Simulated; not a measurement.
# Calculated records

```json
{"subject": "Work function of K(100): what the settings cost and change", "lattice_ang": [[5.23, 0.0, 0.0], [0.0, 5.23, 0.0], [0.0, 0.0, 33.69]], "atoms": [["K", 0.0, 0.0, 0.2671], ["K", 0.5, 0.5, 0.3448], ["K", 0.0, 0.0, 0.4224], ["K", 0.5, 0.5, 0.5], ["K", 0.0, 0.0, 0.5776], ["K", 0.5, 0.5, 0.6552], ["K", 0.0, 0.0, 0.7329]], "method": "plane-wave DFT, PBE, built-in PAW", "program": "unnamed code", "settings_of_one_run": "metal K, face 100, setting cutoff 200 eV", "cost": "13 runs, 12 min in all on 2 threads of Arm Neoverse N1, shared host (the runs of this entry)", "notes": "The program’s warnings: cutoff below recommended and xc potential rough in thin density. Against the finest mesh, 12 points along a, the coarser ones are off by +0.75 (1), +0.04 (3) and -0.01 (5) eV. The ladder’s slabs use the tabulated experimental lattice constant (two decimals; a low-temperature value for the alkali metals).", "results": {"work_function_cutoff_420_ev": "2.254 eV", "work_function_cutoff_600_ev": "2.254 eV", "work_function_mesh_1x1": "3.002 eV", "work_function_methfessel_paxton_smearing_0p2_ev": "2.234 eV"}}
```

[Logs are printed without paths, hosts, clocks, repeated set-up lines and the standing remarks that a program may print on its own settings, such as how far it seeks lower states.]

[Hosts, paths, dates, database ids (printed as entryN), source tags and the programs' standing remarks are cut or masked in the printed files.]

[Maps of the electrostatic potential energy from the program leave out the sawtooth potential of an applied field or a dipole correction, so their vacuum need not be flat; planar profiles and work functions include it.]
